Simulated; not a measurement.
## What GeCl2 (model cell, started as rutile) distorts into

Which phase does GeCl2 (model cell, started as rutile) fall into along its unstable mode, and how much energy does it gain?

Calculated with an electronic-structure code; DFT r2SCAN, scalar-relativistic, plane waves, PAW.

The structure was built from a prototype and need not be the compound's stable phase.

### Step 1. Starting point

Symmetry: P4_2/mnm, No. 136, tetragonal system. Conventional cell: a = 6.321 Å, b = 6.321 Å, c = 3.945 Å, α = 90.00°, β = 90.00°, γ = 90.00°. Nearest to Ge lie 6 Cl at 2.67 Å. Cl has 3 Ge at 2.67 Å nearest. Farther neighbours and most contacts between anions are not listed.

### Step 2. The dispersion

The cell comes from relaxations at this level that are not shown. The mesh has a single point along some directions, so zone-edge points there are not solved. Linear response on a 1×1×2 q mesh gives force constants as far as a supercell of that size would, and the tensors from the zone-centre run are typed in so that the long-range dipole term is interpolated apart.

Input file input.yaml:

```yaml
crystal:
  lattice:
    - [6.3207850091, 0.0, 0.0]
    - [0.0, 6.3207850091, 0.0]
    - [0.0, 0.0, 3.9452370847]
  atoms:
    - { symbol: Ge, position: [0.0, 0.0, 0.0] }
    - { symbol: Ge, position: [0.5, 0.5, 0.5] }
    - { symbol: Cl, position: [0.2986439101, 0.2986439101, 0.0] }
    - { symbol: Cl, position: [0.7013560899, 0.7013560899, 0.0] }
    - { symbol: Cl, position: [0.7986439101, 0.2013560899, 0.5] }
    - { symbol: Cl, position: [0.2013560899, 0.7986439101, 0.5] }
kpoints:
  mp_grid: { grid: [4, 4, 8] }
hamiltonian:
  xc: r2scan
scf:
  occupations: { method: fixed }
output:
  eigenvalues: true
phonons:
  method: dfpt
  qmesh: [1, 1, 2]
  temperatures: { t_max: 1000, t_step: 50 }
  qpath:
    path:
      - [[0.0, 0.0, 0.0], [0.0, 0.5, 0.0], [0.5, 0.5, 0.0], [0.0, 0.0, 0.0], [0.0, 0.0, 0.5], [0.0, 0.5, 0.5], [0.5, 0.5, 0.5], [0.0, 0.0, 0.5]]
      - [[0.0, 0.5, 0.0], [0.0, 0.5, 0.5]]
      - [[0.5, 0.5, 0.0], [0.5, 0.5, 0.5]]
    npoints: 10
  non_analytic_term:
    high_frequency_dielectric_tensor: [[5.5075, 0.0, 0.0], [0.0, 5.5075, 0.0], [0.0, 0.0, 5.1782]]
    born_effective_charges:
      - { species: Ge, tensor: [[4.0385, 0.7144, 0.0], [0.7144, 4.0385, 0.0], [0.0, 0.0, 4.1972]] }
      - { species: Ge, tensor: [[4.0385, -0.7144, 0.0], [-0.7144, 4.0385, 0.0], [0.0, 0.0, 4.1972]] }
      - { species: Cl, tensor: [[-2.0193, -1.7481, 0.0], [-1.7481, -2.0193, 0.0], [0.0, 0.0, -2.0986]] }
      - { species: Cl, tensor: [[-2.0193, -1.7481, 0.0], [-1.7481, -2.0193, 0.0], [0.0, 0.0, -2.0986]] }
      - { species: Cl, tensor: [[-2.0193, 1.7481, 0.0], [1.7481, -2.0193, 0.0], [0.0, 0.0, -2.0986]] }
      - { species: Cl, tensor: [[-2.0193, 1.7481, 0.0], [1.7481, -2.0193, 0.0], [0.0, 0.0, -2.0986]] }
    source: "zone-centre run at this cell"
```

Launch:

```
dft run input.yaml --threads 8 --pin off --max-ram 14336MiB --backend cpu --events-out ev --progress --plain --runs-dir out
```

Numbers of over 12 decimals in the logs are rounded to 6 here.

What it wrote:

```text
Warning: phonons: the dynamical matrix that this run interpolates holds no multipole term above the dipole-dipole one, and a site of this crystal is no centre of inversion, so its interpolated transverse optical and acoustic branches and sound speeds can stay off near Gamma, and the density of states and the thermodynamics with them. What a run solves at a wave vector of phonons.qpoints, Gamma apart, where the deck admits one, is free of this, and under fd what a larger phonons.supercell samples
Engine: dft, aarch64-unknown-linux-gnu
Pseudopotentials: kind: paw
Pseudopotential: Ge, paw, valence charge 14, recommended cutoff 500 eV (meta_gga), Ge.paw
Pseudopotential: Cl, paw, valence charge 7, recommended cutoff 500 eV (meta_gga), Cl.paw
Functional definition: r2SCAN
  parameter k0 = 0.174
  parameter k1 = 0.065
  parameter a1 = 4.9479
  exchange = r2scan_x(k0 = k0, k1 = k1, a1 = a1)
  correlation = r2scan_c
Crystal: 6 atoms, lattice volume = 157.621 Å³
Basis set: ecut = 500 eV, 4059 PW (Γ), exchange–correlation on 240×240×150 points (125 copies of the dense FFT grid, shifted against one another)
Bands: 34, of which v1, the nominal top of the filled ones, is band 28 counted from 1 (27 counted from 0)
Symmetry: 16 space group operations
k-points: 68 of 128 (irreducible under 1 space group operation, time reversal used)
Non-local potential: Ge, projectors of the file, l = 0: 2, l = 1: 2, l = 2: 3, l = 3: 1
Non-local potential: Cl, projectors of the file, l = 0: 2, l = 1: 2, l = 2: 2
PAW form: soft (Blöchl's): semilocal exchange-correlation on the pseudo side does not see the compensation charge
PAW frozen core: Ge, regenerated for the run's functional (the file was generated under x = pbe(κ = 0.804, μ = 0.219515), c = pbe(β = 0.066725))
PAW frozen core: Cl, regenerated for the run's functional (the file was generated under x = pbe(κ = 0.804, μ = 0.219515), c = pbe(β = 0.066725))
PAW one-centre angular grid: Ge, 590 points (default); XC on 160 Gauss nodes
PAW one-centre angular grid: Cl, 302 points (default); XC on 160 Gauss nodes
Initial density: superposition of atomic densities (neutral atoms: chi_scale 0, normalization atom), corrected by the library's trained network
Initial wavefunctions: pseudopotential atomic-orbital guess
Functional: x = r2scan, c = r2scan; τ floored in thin density (d = 2e-4 eV/Å³)
SCF iter   1: F=—  HF=-12944.699734 eV  |F-HF|=—  |Δ(HF+E_count)|=         —  Δρ=4.69e-3  dr2=1.73e-2  dr2_τ=7.53e-3  ethr=1.77e-3  ⟨swp⟩=5.0  Hψ=8247  notcnv=0  defer=263
preconditioner: auto → Resta (q_TF=auto, 2.296 Å⁻¹)  ε∞=3.9  [insulator: Δε(μ)=2.165 eV  Ē_g=10.417 eV  n_scr=38 (ndim 8)  ℏωp=17.7 eV  f_vac=0.105  ε∞_Penn≈3.9]
SCF iter   2: F=—  HF=-12944.716385 eV  |F-HF|=—  |Δ(HF+E_count)|=   1.67e-2  Δρ=2.30e-3  dr2=6.37e-3  dr2_τ=1.29e-4  ethr=3.09e-5  ⟨swp⟩=2.0  Hψ=4904  notcnv=0  defer=266
SCF iter   3: F=—  HF=-12944.716246 eV  |F-HF|=—  |Δ(HF+E_count)|=   1.40e-4  Δρ=1.01e-3  dr2=1.31e-3  dr2_τ=2.81e-5  ethr=1.14e-5  ⟨swp⟩=2.3  Hψ=2703  notcnv=0  defer=270
SCF iter   4: F=—  HF=-12944.716270 eV  |F-HF|=—  |Δ(HF+E_count)|=   2.39e-5  Δρ=1.27e-4  dr2=1.60e-5  dr2_τ=1.01e-6  ethr=2.34e-6  ⟨swp⟩=2.0  Hψ=3286  notcnv=0  defer=270
SCF iter   5: F=—  HF=-12944.716282 eV  |F-HF|=—  |Δ(HF+E_count)|=   1.30e-5  Δρ=3.16e-5  dr2=2.93e-6  dr2_τ=3.71e-7  ethr=2.86e-8  ⟨swp⟩=2.0  Hψ=3420  notcnv=0  defer=116
SCF iter   6: F=—  HF=-12944.716356 eV  |F-HF|=—  |Δ(HF+E_count)|=   7.38e-5  Δρ=8.22e-6  dr2=2.28e-7  dr2_τ=2.92e-9  ethr=5.24e-9  ⟨swp⟩=2.0  Hψ=3149  notcnv=0  defer=116
SCF iter   7: F=—  HF=-12944.716356 eV  |F-HF|=—  |Δ(HF+E_count)|=   1.53e-7  Δρ=2.39e-6  dr2=1.45e-8  dr2_τ=3.23e-10  ethr=4.08e-10  ⟨swp⟩=2.0  Hψ=4100  notcnv=0  defer=116
SCF iter   8: F=—  HF=-12944.716356 eV  |F-HF|=—  |Δ(HF+E_count)|=   1.43e-8  Δρ=4.52e-7  dr2=3.51e-10  dr2_τ=1.30e-11  ethr=2.59e-11  ⟨swp⟩=2.0  Hψ=4100  notcnv=0  defer=116
SCF iter   9: F=—  HF=-12944.716356 eV  |F-HF|=—  |Δ(HF+E_count)|=  6.15e-10  Δρ=8.68e-8  dr2=1.53e-11  dr2_τ=8.31e-13  ethr=1.00e-12  ⟨swp⟩=2.0  Hψ=4100  notcnv=0  defer=116
SCF iter  10: F=-12944.716356 eV  HF=-12944.716356 eV  |F-HF|=0.00e0  |Δ(HF+E_count)|=  1.82e-11  Δρ=1.78e-8  dr2=6.40e-13  dr2_τ=2.72e-14  ethr=1.00e-12  ⟨swp⟩=11.5  Hψ=12102  notcnv=0
SCF 1 converged in 10 iterations: F = -12944.716356 eV  dr2 = 6.40e-13
  greatest PAW one-centre occupation: 0.998 electrons in one spin orbital (limit 2), on the Ge atom at site 0 (counted from 0), in its partial waves of l = 2
DFPT response loops at Γ: preconditioner auto → Resta (q_TF=auto, 2.296 Å⁻¹)  ε∞=5.2 (no band partly filled); β = 1.00, the filter's whole step (`scf.mixing.beta` (0.50) is not read by the response loops at its default; to damp them type it under 1.00, their step now; it binds the ground state too); Broyden in place of MSR1
NSCF: frozen V_eff on 30 k-points
NSCF: frozen V_eff on 100 k-points
DFPT response loops at q = (0, 0, -0.5) (fractional): mixed as the last ones told, above
SCF converged after 10 iterations
Free energy (F): -12944.716356 eV
Harris-Foulkes:  -12944.716356 eV  (|F-HF|=0.00e0)
Internal energy: -12944.716356 eV  (E = F + TS)
E sigma→0 (E₀):  -12944.716356 eV
Fermi energy:    3.298500 eV
--- Per-component energies (eV) ---
  E_band       = -545.813616
  E_kinetic    = 855.329851
  E_local      = -6642.206700  (includes V_loc(G=0)·N_el)
  E_nonlocal   = 937.986384
  E_hartree    = 2768.162021
  E_xc         = -551.045601
  E_vxc        = -669.939449  (∫ρ·V_xc dr)
  E_paw        = -6716.527123  (= ΣΔE_a)
  E_vpaw       = -599.493011  (= ΣTr[D̂ρ^β])
  E_aug_tail   = 0.000175  (compensation charges beyond the density's cutoff)
  E_vtau       = 36.185113  (kinetic-family band-sum trace: ∫τ·v_τ [+ j·A + Jᵃ·Aᵃ] dr)
  E_ewald      = -3593.698206
  E_core_change = -2.717159  (= ΣΔE_core)
  E_smearing   = -0.000000  (= −TS)
  E_closure    = -0.000000  (closes the sum)
  Σ components = -12944.716356   (vs F -12944.716356, Δ=0.00e0)
--- Band table (eV; the first three rows and the last of 68) ---
  k-point 0: bands = [... 24 lower, 1.2201, 1.2201, 1.6245, 3.1542, 5.6757, 5.6757, 6.3360, 8.2225, ... 2 higher]
  k-point 1: bands = [... 24 lower, 1.2006, 1.2006, 1.5628, 3.2864, 6.0615, 6.0615, 6.3477, 8.2420, ... 2 higher]
  k-point 2: bands = [... 24 lower, 1.0870, 1.3776, 1.5784, 3.2985, 6.5984, 6.8032, 6.8032, 8.2779, ... 2 higher]
  k-point 67: bands = [... 24 lower, 1.0435, 1.0435, 1.7832, 1.7832, 7.4029, 7.4029, 7.6137, 7.6137, ... 2 higher]
--- Phonons (Γ-DFPT): 4 representative perturbations + reference, on 68 of 128 k-points (Σ response iterations 29) ---
  k mesh reduced under 1 symmetry operation, with k and −k counted as one. Each operation leaves every solved perturbation unchanged. A smaller set is not considered because the functional reads the kinetic-energy density
  ASR residual: 1.314e-4 → 0.000e0 eV/Å²; symmetrization residual: 2.435e-5 eV/Å²
  ASR residual per site (eV/Å²): 1.31e-4 1.31e-4 1.38e-5 1.38e-5 1.38e-5 1.38e-5
  Γ frequencies (cm⁻¹): -100.87 -100.87 -98.53 -19.14 0.00 0.00 0.00 16.50 70.51 77.90 77.90 106.97 150.37 150.37 177.68 177.68 199.12 246.93
--- Phonons (arbitrary-q DFPT): 2 irreducible q on the 1×1×2 mesh ---
  q = [0.0000, 0.0000, 0.0000] (star 1, of the zone-centre solve; hermiticity 1.33e-5, symmetrization 3.36e-8): -100.87 -100.87 -98.53 -19.14 0.00 0.00 0.00 16.50 70.51 77.90 77.90 106.97 150.37 150.37 177.68 177.68 199.12 246.93
  q = [0.0000, 0.0000, -0.5000] (star 1, 4 solved perturbations in 170 linear systems a pass and spin channel, the states on 50 of 128 k-point pairs; hermiticity 1.68e-6, symmetrization 1.70e-12): -104.71 -104.71 64.15 64.15 76.17 76.17 79.47 79.47 84.11 84.11 123.56 123.56 136.92 136.92 141.84 141.84 209.56 209.56
  sum rule: each row above includes the acoustic sum rule's correction from the zone centre's row sums; it moved no ω² by more than (0.73 cm⁻¹)²
  mesh force constants: q→R imaginary residual 0.00e0; ASR residual 1.314e-4 → 0.000e0 eV/Å²; symmetrization residual 1.998e-15 eV/Å²
  interpolated dispersion: 94 rows × 18 modes
  density of states and harmonic sums: on the 10×10×16 q-mesh, interpolated from the force constants of a 1×1×2 supercell (with the dipole–dipole term of supplied tensors)
  largest difference from the sums on the solved wave vectors: F 4.05e-1 eV, S 5.71e-4 and C_V 1.65e-4 eV/K
  zero-point energy: 0.110428 eV/cell   skipped modes (ω ≤ 0): 501, of them read as no rigid motion or as one in doubt: 498 (2.582e0 modes/cell left out, lowest -104.71 cm⁻¹)   left out of the sums: 1.44e-1 of the cell's modes: C_V's classical limit lies that fraction below 3 k_B per atom; for a crystal, a wire or a layer, F and S can be off by more, and a phonons.interpolated_qmesh denser along its periods is the remedy for the sampling
```

Wall time 4.8 min (8 threads of Arm Neoverse N1, shared host); peak memory 3.6 GiB; 37 min of CPU time.

Reading the cycles: dr2 is the Hartree energy of the density residual (eV), the measure of convergence; HF is the Harris–Foulkes estimate of the energy, which meets the free energy F at convergence.

Numbers from this step:

```yaml
gap_on_the_k_mesh: 2.197 eV
volume_per_atom: 26.27 Å³
sum_rule_residual_before_enforcement: 1.31e-4 eV/Å²
point_group: 4/mmm
highest_optical_mode_at_the_zone_centre_no_lo_to_term: 246.9 cm⁻¹
lowest_optical_zone_centre_mode: -100.9 cm⁻¹
lowest_mode_on_the_q_mesh_acoustic_modes_at_gamma_apart: -104.7 cm⁻¹
highest_frequency_at_a_solved_wavevector_no_lo_to_term_at_gamma: 246.9 cm⁻¹
```

Frequencies (cm⁻¹) solved at each irreducible wavevector; negative means imaginary. Frequencies by wavevector, by row:

| q in reciprocal lattice units | star | mode 1 | mode 2 | mode 3 | mode 4 | mode 16 | mode 17 | mode 18 |
| --- | --- | --- | --- | --- | --- | --- | --- | --- |
| 0 0 0 | 1 | -100.9 | -100.9 | -98.5 | -19.1 | 177.7 | 199.1 | 246.9 |
| 0 0 -0.5 | 1 | -104.7 | -104.7 | 64.2 | 64.2 | 141.8 | 209.6 | 209.6 |

Symmetry leaves 2 wavevectors to solve. The lowest mode among them, the acoustic zeros apart, lies at q = (0, 0, -0.5) and is imaginary, 104.7i cm⁻¹, so the energy falls along it.

### Step 3. The mode frozen in, largest atomic shift 0 Å

The mode followed lies at q = (0, 0, -0.5) with frequency 104.7i cm⁻¹ and is 2-fold degenerate, the softest among the wavevectors solved. At small amplitude the distorted cell has space group no. 96 by a symmetry search on the positions. The undistorted cell that holds it gives the zero of energy on the same k mesh.

System of this step: GeCl2 (model cell, started as rutile). It takes space group P4_2/mnm (No. 136, tetragonal). Conventional cell: a = 6.321 Å, b = 6.321 Å, c = 3.945 Å, α = 90.00°, β = 90.00°, γ = 90.00°. Nearest to Ge lie 6 Cl at 2.67 Å. Cl has 3 Ge at 2.67 Å nearest. Farther neighbours and most contacts between anions are not listed.

Input file input.yaml:

```yaml
crystal:
  lattice:
    - [6.3207850091, 0.0, 0.0]
    - [0.0, 6.3207850091, 0.0]
    - [0.0, 0.0, 7.8904741693]
  atoms:
    - { symbol: Ge, position: [0.0, 0.0, 0.0] }
    - { symbol: Ge, position: [0.0, 0.0, 0.5] }
    - { symbol: Ge, position: [0.5, 0.5, 0.25] }
    - { symbol: Ge, position: [0.5, 0.5, 0.75] }
    - { symbol: Cl, position: [0.2986439101, 0.2986439101, 0.0] }
    - { symbol: Cl, position: [0.2986439101, 0.2986439101, 0.5] }
    - { symbol: Cl, position: [0.7013560899, 0.7013560899, 0.0] }
    - { symbol: Cl, position: [0.7013560899, 0.7013560899, 0.5] }
    - { symbol: Cl, position: [0.7986439101, 0.2013560899, 0.25] }
    - { symbol: Cl, position: [0.7986439101, 0.2013560899, 0.75] }
    - { symbol: Cl, position: [0.2013560899, 0.7986439101, 0.25] }
    - { symbol: Cl, position: [0.2013560899, 0.7986439101, 0.75] }
kpoints:
  mp_grid: { grid: [4, 4, 4] }
hamiltonian:
  xc: r2scan
scf:
  occupations: { method: gaussian, width: 0.02 }
output:
  forces: true
  stress: true
  eigenvalues: true
```

What it wrote:

```text
[...]
Crystal: 12 atoms, lattice volume = 315.243 Å³
Basis set: ecut = 500 eV, 8073 PW (Γ), exchange–correlation on 192×192×240 points (64 copies of the dense FFT grid, shifted against one another)
Bands: 68, of which v1, the nominal top of the filled ones, is band 56 counted from 1 (55 counted from 0)
Symmetry: 32 space group operations
[...]
k-points: 18 of 64
[...]
k-point 0: bands = [... 52 lower, 1.6245, 2.3669, 2.3669, 3.1542, 5.6757, 5.6757, 6.3360, 7.5542, ... 5 higher]
  k-point 1: bands = [... 52 lower, 1.5628, 1.9151, 2.9113, 3.2864, 6.0615, 6.0615, 6.3477, 7.1592, ... 5 higher]
  k-point 2: bands = [... 52 lower, 1.5784, 1.5784, 3.2985, 3.2985, 6.5984, 6.5984, 6.8032, 6.8032, ... 5 higher]
  k-point 17: bands = [... 52 lower, 2.1826, 2.1826, 2.1826, 2.1826, 7.1466, 7.1466, 7.1466, 7.1466, ... 5 higher]
[key lines of the parts left out:]
SCF converged after 7 iterations
Free energy (F): -25889.432713 eV
Fermi energy:    4.396802 eV
P = ⅓ Tr σ = 0.0017 GPa (0.017 kbar)
```

The job ended after 11 s (8 threads; peak memory 2.1 GiB).

Numbers from this step:

```yaml
pressure: 0.001652 GPa
energy_from_the_undistorted_cell: 0 meV/atom
```

At this level the gap is 2.20 eV on the k-mesh of the self-consistent run, which can miss the band edges.

### Step 4. The mode frozen in, largest atomic shift 0.22 Å

The atoms are moved along the unstable eigenvector, the largest shift by 0.22 Å, with the cell fixed.

Input file input.yaml:

```yaml
crystal:
  lattice:
    - [6.3207850091, 0.0, 0.0]
    - [0.0, 6.3207850091, 0.0]
    - [0.0, 0.0, 7.8904741693]
  atoms:
    - { symbol: Ge, position: [-0.0191294813, 0.0191294813, 0.0] }
    - { symbol: Ge, position: [0.0191294813, -0.0191294813, 0.5] }
    - { symbol: Ge, position: [0.5191294813, 0.5191294813, 0.25] }
    - { symbol: Ge, position: [0.4808705187, 0.4808705187, 0.75] }
    - { symbol: Cl, position: [0.2916012524, 0.3056865678, -0.0267158085] }
    - { symbol: Cl, position: [0.3056865678, 0.2916012524, 0.5267158085] }
    - { symbol: Cl, position: [0.6943134322, 0.7083987476, 0.0267158085] }
    - { symbol: Cl, position: [0.7083987476, 0.6943134322, 0.4732841915] }
    - { symbol: Cl, position: [0.8056865678, 0.2083987476, 0.2232841915] }
    - { symbol: Cl, position: [0.7916012524, 0.1943134322, 0.7767158085] }
    - { symbol: Cl, position: [0.2083987476, 0.8056865678, 0.2767158085] }
    - { symbol: Cl, position: [0.1943134322, 0.7916012524, 0.7232841915] }
kpoints:
  mp_grid: { grid: [4, 4, 4] }
hamiltonian:
  xc: r2scan
scf:
  occupations: { method: gaussian, width: 0.02 }
output:
  forces: true
  stress: true
  eigenvalues: true
```

What it wrote:

```text
[...]
Crystal: 12 atoms, lattice volume = 315.243 Å³
Basis set: ecut = 500 eV, 8073 PW (Γ), exchange–correlation on 192×192×240 points (64 copies of the dense FFT grid, shifted against one another)
Bands: 68, of which v1, the nominal top of the filled ones, is band 56 counted from 1 (55 counted from 0)
Symmetry: 8 space group operations
[...]
k-points: 18 of 64
[...]
k-point 0: bands = [... 52 lower, 1.5102, 2.1866, 2.1866, 3.3607, 6.0117, 6.0117, 6.2504, 7.1643, ... 5 higher]
  k-point 1: bands = [... 52 lower, 1.4612, 1.7554, 2.8331, 3.4342, 6.2331, 6.2553, 6.3551, 7.1179, ... 5 higher]
  k-point 2: bands = [... 52 lower, 1.5190, 1.5190, 3.3306, 3.3306, 6.3735, 6.3735, 6.8953, 6.8953, ... 5 higher]
  k-point 17: bands = [... 52 lower, 2.1981, 2.1981, 2.1981, 2.1981, 7.0956, 7.0956, 7.0956, 7.0956, ... 5 higher]
[key lines of the parts left out:]
SCF converged after 7 iterations
Free energy (F): -25889.672152 eV
Fermi energy:    4.539789 eV
P = ⅓ Tr σ = 1.8501 GPa (18.501 kbar)
```

The job ended after 14 s (8 threads; peak memory 1.7 GiB; 1.8 min of CPU time).

Numbers from this step:

| Property | Result |
| --- | --- |
| pressure | 1.850 GPa |
| gap on the k-mesh | 2.211 eV |
| energy from the undistorted cell | -19.95 meV/atom |

The energy, extrapolated to zero smearing, is -19.95 meV/atom against the undistorted cell.

The run ends at a pressure of 1.85 GPa, with forces up to 0.12 eV/Å.

### Step 5. Energy along the mode, all amplitudes (two of the runs are shown above)

An imaginary frequency means negative curvature, so the energy should fall and then rise again as anharmonic terms take over.

This step gave:

```yaml
depth_at_the_lowest_point_sampled: 19.95 meV/atom
largest_atomic_shift_at_that_point: 0.22 Å
```

Energy from the parent against largest atomic shift:

| largest atomic shift (Å) | energy from the parent (meV/atom) |
| --- | --- |
| 0.000 | 0 |
| 0.040 | -1.21 |
| 0.080 | -4.62 |
| 0.140 | -12.2 |
| 0.220 | -20.0 |
| 0.320 | -3.15 |
| 0.450 | 136 |

Displacement at unit largest shift by atom:

| atom | x (Å) | y (Å) | z (Å) | size |
| --- | --- | --- | --- | --- |
| Ge1 | -0.550 | 0.550 | 0.000 | 0.778 |
| Ge2 | 0.550 | -0.550 | 0.000 | 0.778 |
| Ge3 | 0.550 | 0.550 | 0.000 | 0.778 |
| Ge4 | -0.550 | -0.550 | 0.000 | 0.778 |
| Cl5 | -0.202 | 0.202 | -0.958 | 1.000 |
| Cl6 | 0.202 | -0.202 | 0.958 | 1.000 |
| Cl7 | -0.202 | 0.202 | 0.958 | 1.000 |
| Cl8 | 0.202 | -0.202 | -0.958 | 1.000 |
| Cl9 | 0.202 | 0.202 | -0.958 | 1.000 |
| Cl10 | -0.202 | -0.202 | 0.958 | 1.000 |
| Cl11 | 0.202 | 0.202 | 0.958 | 1.000 |
| Cl12 | -0.202 | -0.202 | -0.958 | 1.000 |

The lowest of the steps tried is at 0.22 Å, 20.0 meV/atom below the parent; the bottom of the well need not coincide with a step.

(Part 1 of 2 ends here.)

[Logs are printed without paths, hosts, clocks, repeated set-up lines and the standing remarks that a program may print on its own settings, such as how far it seeks lower states.]

[Hosts, paths, dates, database ids (printed as entryN), source tags and the programs' standing remarks are cut or masked in the printed files.]
